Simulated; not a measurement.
# Gap series from Pt(110) / 4.75 Å vacuum / Pt(110), part 2 of 2

Wanted: the decay constant and apparent barrier from a series of gaps about Pt(110) / 4.75 Å vacuum / Pt(110).

unnamed code; plane-wave DFT, PBEsol, PAW files; density and current solved under bias between two reservoirs (Landauer), atoms on ideal sites; PAW set soft_1.

So far, I/V at the lowest positive bias, per cell (G₀): step 2 (the sweep at 4.75 Å) 0.133; step 3 (another cell, gap 6.5 A, plane to plane) 0.00312.

## (4) Gap of 3.25 Å, plane to plane

The gap changes to 3.25 Å.

The cell differs from the one that the last finished run ended in (c 64.870 → 61.620 Å).

input.yaml reads:

```yaml
crystal:
  lattice:
    - [2.7731313745, 0.0, 0.0]
    - [0.0, 3.9218, 0.0]
    - [0.0, 0.0, 61.6201019913]
  atoms:
    - { symbol: Pt, position: [0.0, 0.0, 0.1135992927] }
    - { symbol: Pt, position: [0.5, 0.5, 0.1361011328] }
    - { symbol: Pt, position: [0.0, 0.0, 0.158602973] }
    - { symbol: Pt, position: [0.5, 0.5, 0.1811048132] }
    - { symbol: Pt, position: [0.0, 0.0, 0.2036066534] }
    - { symbol: Pt, position: [0.5, 0.5, 0.2261084936] }
    - { symbol: Pt, position: [0.0, 0.0, 0.2486103338] }
    - { symbol: Pt, position: [0.5, 0.5, 0.271112174] }
    - { symbol: Pt, position: [0.0, 0.0, 0.2936140141] }
    - { symbol: Pt, position: [0.5, 0.5, 0.3161158543] }
    - { symbol: Pt, position: [0.0, 0.0, 0.3386176945] }
    - { symbol: Pt, position: [0.5, 0.5, 0.3611195347] }
    - { symbol: Pt, position: [0.0, 0.0, 0.3836213749] }
    - { symbol: Pt, position: [0.5, 0.5, 0.4061232151] }
    - { symbol: Pt, position: [0.0, 0.0, 0.4286250553] }
    - { symbol: Pt, position: [0.5, 0.5, 0.4511268954] }
    - { symbol: Pt, position: [0.0, 0.0, 0.4736287356] }
    - { symbol: Pt, position: [0.0, 0.0, 0.5263712644] }
    - { symbol: Pt, position: [0.5, 0.5, 0.5488731046] }
    - { symbol: Pt, position: [0.0, 0.0, 0.5713749447] }
    - { symbol: Pt, position: [0.5, 0.5, 0.5938767849] }
    - { symbol: Pt, position: [0.0, 0.0, 0.6163786251] }
    - { symbol: Pt, position: [0.5, 0.5, 0.6388804653] }
    - { symbol: Pt, position: [0.0, 0.0, 0.6613823055] }
    - { symbol: Pt, position: [0.5, 0.5, 0.6838841457] }
    - { symbol: Pt, position: [0.0, 0.0, 0.7063859859] }
    - { symbol: Pt, position: [0.5, 0.5, 0.728887826] }
    - { symbol: Pt, position: [0.0, 0.0, 0.7513896662] }
    - { symbol: Pt, position: [0.5, 0.5, 0.7738915064] }
    - { symbol: Pt, position: [0.0, 0.0, 0.7963933466] }
    - { symbol: Pt, position: [0.5, 0.5, 0.8188951868] }
    - { symbol: Pt, position: [0.0, 0.0, 0.841397027] }
    - { symbol: Pt, position: [0.5, 0.5, 0.8638988672] }
    - { symbol: Pt, position: [0.0, 0.0, 0.8864007073] }
kpoints:
  mp_grid: { grid: [7, 5, 1] }
hamiltonian:
  xc: pbesol
  pseudopotentials: { kind: paw, paw: { folder: soft_1 }, xc_functional: pbe }
scf:
  occupations: { method: fermi_dirac, width: 0.1 }
  max_iter: 80
output:
  current_voltage:
    leads: [[7, 9], [24, 26]]
    bias: [0.6]
    kmesh: [16, 12]
    de: 0.036
    electrode_ends: [16, 17]
  write_potential: true
  write_density: true
  volumetric_format: npy
```

The run is started by

```bash
$ dft run input.yaml --threads 4 --pin off --max-ram 15360MiB --backend cpu --events-out ev --progress --plain --runs-dir out
```

Numbers of over 12 decimals in the logs are rounded to 6 here.

Output:

```text
[...]
Crystal: 34 atoms, lattice volume = 670.160 Å³
Basis set: ecut = 420 eV, 13069 PW (Γ)
Bands: 368, of which v1, the nominal top of the filled ones, is band 306 counted from 1 (305 counted from 0)
Symmetry: 8 space group operations
[...]
k-points: 12 of 35
[...]
k-point 2: bands = [... 302 lower, 16.0161, 16.0374, 16.1181, 16.1403, 16.1617, 16.1622, 16.1775, 16.2162, ... 58 higher]
  k-point 11: bands = [... 302 lower, 16.5035, 16.6271, 16.6709, 16.6716, 16.6785, 16.7953, 16.8908, 16.9797, ... 58 higher]
--- Current–voltage curve ---
[...]
electrodes : end at 29.19 and 32.44 Å
  density    : 382 bands, filled at a thermal energy of 1.000e-1 eV; current at 300 K
[...]
At 0 V the conductance is 7.3709e-5 S, 6.7774e14 S/m².
[key lines of the parts left out:]
SCF converged after 13 iterations
Free energy (F): -421098.189714 eV
Fermi energy:    16.456376 eV
```

The job ended after 23 min (4 threads of Arm Neoverse V2, shared host; peak memory 7 GiB; 83 min of CPU time).

This step gave:

```
free energy                               : -421098.1897 eV
energy at zero smearing                   : -421097.2199 eV
Fermi energy                              : 16.46 eV
conductance at 0 V                        : 6.78e14 S/m²
conductance at 0 V per cell               : 0.9513 G₀
current at 0.6 V                          : 3.43e-5 A
voltage drop at 0.6 V                     : 0.4933 V
I/V at the lowest positive bias, per cell : 0.7367 G₀
```

Cell area 10.876 Å². Table of current through one cell, I by bias:

```csv
bias (V),"current through one cell, I (μA)"
0.000,0
0.600,34.3
```

I/V at 0.6 V is 0.7367 G0 per cell, against 0.003121 at 6.5 Å. The conductance at 0 V is 1.3 times that: the 0 V transmission averaged over ±0.3 eV is 0.92; the step from there to 0.74 is the change of the transmission under bias.

By hand for the two widest gaps: β = ln(0.133/0.00312) / (6.5 − 4.75) Å = 2.15 Å⁻¹, and ħ²β²/8m = 0.9525 eV Å² × β² = 4.38 eV.

## (5) Cost and result by level

Times are for 4 threads of Arm Neoverse V2, shared host. The series side by side:

```csv
no.,"gap (A, plane to plane)","I/V at the lowest positive bias, per cell (G₀)",current at 0.6 V (A),time,memory (GiB)
1,3.25,0.7367,3.43e-5,23 min,7.0
2,4.75,0.1333,6.20e-6,21 min,8.0
3,6.5,0.003121,1.45e-7,24 min,7.3
```

The runs together. Transmission per spin at 0 V, zone mean against energy, zero at the Fermi level:

```csv
energy (eV),3.25,4.75,6.5
-0.288,1.15,0.224,0.00387
-0.252,1.16,0.235,0.00403
-0.216,1.13,0.237,0.00417
-0.180,1.11,0.231,0.00424
-0.144,1.09,0.234,0.00440
-0.108,1.01,0.213,0.00424
-0.072,1.03,0.217,0.00419
-0.036,0.990,0.209,0.0119
0.000,0.962,0.204,0.00405
0.036,0.900,0.204,0.00406
0.072,0.878,0.166,0.00330
0.108,0.798,0.167,0.00337
0.144,0.742,0.180,0.00347
0.180,0.717,0.137,0.00765
0.216,0.699,0.136,0.00325
0.252,0.659,0.135,0.00340
0.288,0.642,0.130,0.00329
```

## (6) Results

| Quantity | Value |
| --- | --- |
| I/V at 0.6 V, gap 3.25 Å | 0.7367 G0 per cell |
| I/V at 0.6 V, gap 4.75 Å | 0.1333 G0 per cell |
| I/V at 0.6 V, gap 6.5 Å | 0.003121 G0 per cell |
| decay constant β over all gaps | 1.69 Å⁻¹ |
| decay constant β between the two widest gaps | 2.15 Å⁻¹ |
| apparent barrier ħ²β²/8m from the widest gaps | 4.38 eV |

In words: Between the two widest gaps the current (at 0.6 V) falls by a factor of 8.5 per ångström (β = 2.1 Å⁻¹), an apparent barrier of 4.4 eV. The gaps are counted from plane to plane of nuclei. Over all gaps β is 1.7 Å⁻¹, lower, since the current saturates towards contact (0.74 G0 per cell at 3.25 Å). An apparent barrier under the work function is expected while the two surface potentials overlap. The conductance at 0 V is 1.3 times I/V at 3.25 Å, 1.5 times I/V at 4.75 Å and 1.6 times I/V at 6.5 Å. At 6.5 Å the 0 V transmission averaged over ±0.3 eV is 0.0045; the step from there to 0.0031 is the change of the transmission under bias. The decay is taken from the current. At 0.6 V the share of the bias that falls between the cuts in the two leads rises from 82 % at 3.25 Å to 99.9 % at 6.5 Å. On every other k-point the current at 6.5 Å differs by up to 0.61 % (at 0.6 V), a sign, though no proof, that the mesh serves. Spin-orbit coupling is left out, which matters for Pt.

[Logs are printed without paths, hosts, clocks, repeated set-up lines and the standing remarks that a program may print on its own settings, such as how far it seeks lower states.]

[Hosts, paths, dates, database ids (printed as entryN), source tags and the programs' standing remarks are cut or masked in the printed files.]
